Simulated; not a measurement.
# Elastic response of random alloy of the zinc-blende GaP-InP line, x = 0.5 (64 atoms), part 3 of 3

Aim: relax random alloy of the zinc-blende GaP-InP line, x = 0.5 (64 atoms), then change its volume and shape to read moduli from the stress.

Kohn-Sham DFT, LDA, PAW (set soft_2), plane waves.

The cell: 16 In, 32 P and 16 Ga. The Brillouin zone is sampled at Γ only.

So far. Step 10 (Stretched by 1 % along x): The relaxation converged after 2 steps, 1.0e-6 eV below its start, with a largest force component of 0.022 eV/Å. Step 10 (Stretched by 1 % along x): Stretched by 1 % along x: the energy stands 0.0541 eV above that of the reference, at a pressure of -0.818 GPa.

### 11. Compressed by 1 % along x

The relaxed cell is strained along x alone, which gives the stiffness along x and its coupling to y and z.

input.yaml

```yaml
crystal:
  lattice:
    - [11.11926, 0.00069, -0.00047]
    - [0.00068, 11.23297, -0.00108]
    - [-0.00047, -0.00108, 11.22173]
  atoms:
    [... the 64 atom lines of step 4 ...]
kpoints:
  mp_grid: { grid: [1, 1, 1] }
hamiltonian:
  xc: lda
scf:
  occupations: { method: fermi_dirac, width: 0.05 }
output:
  forces: true
  eigenvalues: true
  stress: true
relax:
  f_tol: 0.05
  max_steps: 70
```

On the command line:

```console
dft run input.yaml --threads 4 --pin off --max-ram 8192MiB --backend cpu --events-out ev --progress --plain --runs-dir out
```

Numbers of over 12 decimals in the logs are rounded to 6 here.

What it wrote:

```text
[...]
Crystal: 64 atoms, lattice volume = 1401.620 Å³
Basis set: ecut = 420 eV, 27419 PW (Γ)
Bands: 352, of which v1, the nominal top of the filled ones, is band 288 counted from 1 (287 counted from 0)
Symmetry: 1 space group operations
[...]
k-points: 1
[...]
SCF iter   1: F=—  HF=-169871.159857 eV  |F-HF|=—  |Δ(HF+E_count)|=         —  Δρ=5.99e-3  dr2=3.54e-1  ethr=1.77e-3  ⟨swp⟩=8.0  Hψ=1566  notcnv=0  defer=13
[...]
SCF iter   6: F=-169870.972591 eV  HF=-169870.972590 eV  |F-HF|=1.31e-6  |Δ(HF+E_count)|=   7.36e-6  Δρ=2.26e-5  dr2=9.82e-6  ethr=1.09e-8  ⟨swp⟩=16.0  Hψ=1911  notcnv=0
SCF 1 converged in 6 iterations: F = -169870.972591 eV  dr2 = 9.82e-6
[...]
relax step   1: F+E_penalty+E_count = -169870.97259082 eV  Δ(F+E_penalty+E_count) = +0.000e0 eV  max|allowed force component| = 1.722e-2 eV/Å  Δτ_max = 0.0000 Å  (6 SCF iters, dr2 threshold 6.25e-5 eV, accepted)
[...]
SCF iter   4: F=-169870.972592 eV  HF=-169870.972592 eV  |F-HF|=3.94e-8  |Δ(HF+E_count)|=   9.35e-8  Δρ=1.64e-6  dr2=4.08e-8  ethr=1.74e-11  ⟨swp⟩=6.0  Hψ=1402  notcnv=0
SCF 2 converged in 4 iterations: F = -169870.972592 eV  dr2 = 4.08e-8
relax step   2: F+E_penalty+E_count = -169870.97259167 eV  Δ(F+E_penalty+E_count) = -8.525e-7 eV  max|allowed force component| = 1.729e-2 eV/Å  Δτ_max = 0.0000 Å  (4 SCF iters, accepted)
SCF converged after 4 iterations
Free energy (F): -169870.972592 eV
[...]
Internal energy: -169870.972443 eV  (E = F + TS)
E sigma→0 (E₀):  -169870.972517 eV
Entropy (-TS):   -0.000149 eV (-0.002 meV/atom)
Fermi energy:    7.854143 eV
[...]
--- Forces (eV/Å), atoms counted from 1 ---
  atom   1  In     0.00235672    -0.00134184     0.01086410
  atom   2  P      0.00104977     0.00762063     0.00696563
  atom   3  Ga     0.00471557     0.00966440    -0.00722289
  atom   4  P      0.00859971    -0.00046180     0.00305557
  atom   5  Ga     0.00452454    -0.00158999     0.00272996
  atom   6  P     -0.01299647    -0.00625886     0.00267691
  atom   7  Ga    -0.01313815    -0.00636900    -0.00444817
  atom   8  P     -0.00746759    -0.00750130    -0.00537092
  atom   9  In     0.00578714     0.00471884    -0.00145926
  atom  10  P      0.00587987    -0.00107335     0.00357239
  atom  11  Ga     0.01015814     0.00556808     0.00312015
  atom  12  P      0.00621173    -0.00114053    -0.00132085
  atom  13  Ga     0.00151009     0.00274104    -0.00627931
  atom  14  P     -0.00460833    -0.00518384     0.00585334
[...]
atom  63  In    -0.01272751    -0.00874857    -0.01604346
  atom  64  P      0.00378275    -0.00189012     0.00339245
  max |Σ_I F_I| component: 4.13e-5 eV/Å
--- Stress (GPa, compression-positive) ---
        1.182119       0.014805       0.001843
        0.014805       0.615334       0.004536
        0.001843       0.004536       0.613764
  P = ⅓ Tr σ = 0.8037 GPa (8.037 kbar)
--- Band table (eV) ---
[...]
--- Relaxed structure (2 steps of the walk, 2 accepted, 0 SCFs on fresh bases) ---
  F+E_penalty+E_count = -169870.97259167 eV   max|allowed force component| = 1.729e-2 eV/Å
  atoms:
    - { symbol: In, position: [0.0065, 0.0046, 0.0027] }
    - { symbol: P, position: [0.13105, 0.13453, 0.13597] }
    - { symbol: Ga, position: [0.0031, 0.254380, 0.253610] }
    - { symbol: P, position: [0.119190, 0.366570, 0.384780] }
[...]
- { symbol: P, position: [0.877260, 0.875540, 0.624740] }
```

The job ended after 48 s (4 threads of Arm Neoverse N1, shared host; peak memory 1.6 GiB).

The relaxation converged after 2 steps, 1.0e-6 eV below its start, with a largest force component of 0.017 eV/Å.

Compressed by 1 % along x: the energy stands 0.0500 eV above that of the reference, at a pressure of 0.804 GPa.

### 12. Sheared by 2 % in xy

A shear of the relaxed cell gives the modulus that volume changes can't reach.

input.yaml, the sections that differ from step 11:

```yaml
crystal:
  lattice:
    - [11.23159, 0.11301, -0.00047]
    - [0.11302, 11.23298, -0.00108]
    - [-0.00048, -0.00108, 11.22173]
  atoms:
    [... the 64 atom lines of step 4 ...]
# kpoints, hamiltonian, scf, output, relax: as in step 11
```

What it wrote:

```text
[...]
Crystal: 64 atoms, lattice volume = 1415.638 Å³
Basis set: ecut = 420 eV, 27701 PW (Γ)
Bands: 352, of which v1, the nominal top of the filled ones, is band 288 counted from 1 (287 counted from 0)
Symmetry: 1 space group operations
[...]
k-points: 1
[...]
SCF iter   1: F=—  HF=-169871.069538 eV  |F-HF|=—  |Δ(HF+E_count)|=         —  Δρ=5.96e-3  dr2=3.58e-1  ethr=1.77e-3  ⟨swp⟩=8.0  Hψ=1564  notcnv=0  defer=19
[...]
SCF iter   6: F=-169870.881341 eV  HF=-169870.881339 eV  |F-HF|=1.29e-6  |Δ(HF+E_count)|=   8.77e-6  Δρ=2.22e-5  dr2=9.52e-6  ethr=1.09e-8  ⟨swp⟩=18.0  Hψ=1928  notcnv=0
SCF 1 converged in 6 iterations: F = -169870.881341 eV  dr2 = 9.52e-6
[...]
relax step   1: F+E_penalty+E_count = -169870.88134067 eV  Δ(F+E_penalty+E_count) = +0.000e0 eV  max|allowed force component| = 1.954e-1 eV/Å  Δτ_max = 0.0000 Å  (6 SCF iters, dr2 threshold 6.25e-5 eV, accepted)
[...]
relax step   2: F+E_penalty+E_count = -169870.92275150 eV  Δ(F+E_penalty+E_count) = -4.141e-2 eV  max|allowed force component| = 7.328e-2 eV/Å  Δτ_max = 0.0149 Å  (6 SCF iters, accepted)
[...]
relax step   3: F+E_penalty+E_count = -169870.92537443 eV  Δ(F+E_penalty+E_count) = -2.623e-3 eV  max|allowed force component| = 3.891e-2 eV/Å  Δτ_max = 0.0093 Å  (6 SCF iters, accepted)
SCF converged after 6 iterations
Free energy (F): -169870.925374 eV
[...]
Internal energy: -169870.925013 eV  (E = F + TS)
E sigma→0 (E₀):  -169870.925194 eV
Entropy (-TS):   -0.000361 eV (-0.006 meV/atom)
Fermi energy:    7.700467 eV
[...]
--- Forces (eV/Å), atoms counted from 1 ---
  atom   1  In     0.00158670    -0.00077397     0.01951661
  atom   2  P     -0.01327755    -0.01488155     0.01078221
  atom   3  Ga    -0.00120107     0.00292000    -0.01899890
  atom   4  P      0.01413288     0.01888183     0.01536727
  atom   5  Ga     0.00307685     0.00266481    -0.02580480
  atom   6  P      0.01416918     0.01202418     0.01439501
  atom   7  Ga    -0.00075273    -0.00797577    -0.01709424
  atom   8  P      0.01733759     0.01200037    -0.00015024
  atom   9  In     0.00235030     0.00902834     0.01282539
  atom  10  P     -0.01177621    -0.02010247     0.01244139
  atom  11  Ga     0.00698069    -0.00053809    -0.02147671
  atom  12  P     -0.00194091     0.00731908     0.01493108
  atom  13  Ga     0.00052438     0.01105754    -0.01855576
  atom  14  P      0.02013965     0.00868691     0.01071672
[...]
atom  63  In    -0.01005752     0.00006233     0.00441190
  atom  64  P      0.00115038     0.00097486     0.00358819
  max |Σ_I F_I| component: 3.94e-5 eV/Å
--- Stress (GPa, compression-positive) ---
       -0.015668      -1.104990       0.007028
       -1.104990      -0.012519       0.003666
        0.007028       0.003666      -0.030684
  P = ⅓ Tr σ = -0.0196 GPa (-0.196 kbar)
--- Band table (eV) ---
[...]
--- Relaxed structure (3 steps of the walk, 3 accepted, 0 SCFs on fresh bases) ---
  F+E_penalty+E_count = -169870.92537443 eV   max|allowed force component| = 3.891e-2 eV/Å
  atoms:
    - { symbol: In, position: [0.00670424, 0.00503574, 0.00342313] }
    - { symbol: P, position: [0.131208, 0.134692, 0.135397] }
    - { symbol: Ga, position: [0.0032074, 0.254754, 0.254348] }
    - { symbol: P, position: [0.119067, 0.366526, 0.384373] }
[...]
- { symbol: P, position: [0.877473, 0.875728, 0.623958] }
```

Elapsed: 83 s, on 4 threads; peak memory 1.6 GiB; 5.2 min of CPU time.

The relaxation converged after 3 steps, 0.0440 eV below its start, with a largest force component of 0.039 eV/Å.

Sheared by 2 % in xy: the energy stands 0.0972 eV above that of the reference, at a pressure of -0.0196 GPa.

### 13. Pressure against volume

Atoms are relaxed at each volume, in the scaled cell.

| volume change (%) | volume (Å³/atom) | energy change (meV/atom) | pressure (GPa) | largest move on relaxing (Å) | bonds | gap (eV) |
| --- | --- | --- | --- | --- | --- | --- |
| -10 | 19.909 | 66.86 | 10.68 | 0.02 | 128 | 1.13 |
| -6 | 20.794 | 22.18 | 5.70 | 0.01 | 128 | 1.22 |
| -3 | 21.458 | 5.15 | 2.60 | 0.01 | 128 | 1.12 |
| +0 | 22.122 | 0.00 | -0.03 | - | 128 | 0.956 |
| +3 | 22.785 | 4.84 | -2.25 | 0.01 | 128 | 0.787 |
| +6 | 23.449 | 18.16 | -4.13 | 0.01 | 128 | 0.615 |

### 14. Uniaxial strain and shear

Stress (GPa, compression positive) less that of the relaxed cell, atoms relaxed:

| strain | xx | yy | zz | xy | energy change (meV/atom) |
| --- | --- | --- | --- | --- | --- |
| stretched by 1 % along x | -1.188 | -0.595 | -0.595 | 0.000 | 0.85 |
| compressed by 1 % along x | 1.209 | 0.640 | 0.640 | 0.000 | 0.78 |
| sheared by 2 % in xy | 0.011 | 0.012 | -0.005 | -1.119 | 1.52 |

### 15. Outcome

The bulk modulus, from the slope of pressure against ln V over the three points nearest the relaxed volume, is 80.8 GPa; a quadratic over all points gives a pressure derivative of about 4.8. The gap goes from 1.13 eV at the smallest volume to 0.615 eV at the largest, -3.5 eV per unit of ln V by a straight line, not monotonically (lowest 0.615, highest 1.22 eV), on the run's k-points. In the Cartesian axes of the cell, finite differences give C11 = 120, C12 = 61.8, C13 = 61.7 and C66 = 56.0 GPa (the shear of 2 % is the engineering strain, εxy = 0.01). The mean of C11, C12 and C13, which equals the bulk modulus in a cubic or isotropic solid, is 81.1 GPa: it agrees with the bulk modulus within 10 %.

**Limits.** Strains are finite and relaxations stop at the force tolerance of the input, which can leave moduli too stiff; they are those of a static cell at zero temperature. Volumes are changed with the cell's shape held, so in an anisotropic solid the modulus lies over the one under free hydrostatic load. The program notes that the SCF threshold of the relaxations is loose for the stress. The host structure and its lattice constant were typed by rule, without a check against the phase diagram.

The DFT runs together took 11 min of wall time.

[Logs are printed without paths, hosts, clocks, repeated set-up lines and the standing remarks that a program may print on its own settings, such as how far it seeks lower states.]

[Hosts, paths, dates, database ids (printed as entryN), source tags and the programs' standing remarks are cut or masked in the printed files.]
